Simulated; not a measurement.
## Rh(110): dipole of the cell against applied field, fitted and tested on a withheld row

System: Rh(110), 9 Rh in the cell. Cell as run: a = 3.800, b = 2.687, c = 28.748 Å, angles 90.0, 90.0, 90.0°, 9 atoms. From the study “How Rh(110) screens a field”.

Method: plane-wave DFT, PBE, built-in PAW; screening of a field by a metal slab. The program's warnings: xc potential rough in thin density. The atoms are held at bulk positions with the tabulated experimental lattice constant.

The table, with one value held back:

```tsv
applied field (V/Å)	dipole of the cell (e·Å)
-0.2	-0.1564
-0.1	-0.0782
-0.05	-0.0391
0	0.0000
0.05	0.0391
0.1	0.0782
0.2	?
0.4	0.3129
```

Q: Fit the rows given and predict the dipole of the cell at applied field = 0.2 V/Å.

**Law.** In a weak field the induced dipole is proportional to the field, so the points should lie on a straight line whose intercept is the permanent dipole. In symbols, p = c0 + c1 F, with dipole of the cell in e·Å.

**Fit.** Least squares on 7 rows: the means are 0.0285714 for F and 0.0223571 for the value; the sums about the means are Sxx = 0.219286 and Sxy = 0.171519. So c1 = Sxy/Sxx = 0.782169 and c0 = 0.0223571 − c1 × 0.0285714 = 9.4463e-6.

```tsv
applied field (V/Å)	computed	fit	computed − fit
-0.2	-0.1564	-0.15642	0.00002
-0.1	-0.0782	-0.07821	0.00001
-0.05	-0.0391	-0.03910	0.00000
0	0.0000	0.00001	-0.00001
0.05	0.0391	0.03912	-0.00002
0.1	0.0782	0.07823	-0.00003
0.4	0.3129	0.31288	0.00002
```

The slope, 0.782 e Å²/V, is the response of the cell; times 14.40 eV Å it is a polarisability volume α of 11.3 Å³. Over the cell's area of 10.21 Å², 4πα/A = 13.9 Å, which in a slab model is d (1 − 1/ε).

**Prediction.** At applied field = 0.2 V/Å the law predicts 0.15644 e·Å. The computed value is 0.1564 e·Å, within one unit of its last digit of the prediction. The row lies between fitted rows, so this is an interpolation. The miss is of the size of the rounding of the printed values.

Wall times in the study that this comes from, which may hold more runs than are used here (SCF, PBE, Rh, 9 atoms, k-mesh 14×18×1, cutoff 420 eV): 8 runs, 75 to 93 s each, on 4 threads of Arm Neoverse V2, shared host.

[Logs are printed without paths, hosts, clocks, repeated set-up lines and the standing remarks that a program may print on its own settings, such as how far it seeks lower states.]

[Hosts, paths, dates, database ids (printed as entryN), source tags and the programs' standing remarks are cut or masked in the printed files.]

[Maps of the electrostatic potential energy from the program leave out the sawtooth potential of an applied field or a dipole correction, so their vacuum need not be flat; planar profiles and work functions include it.]
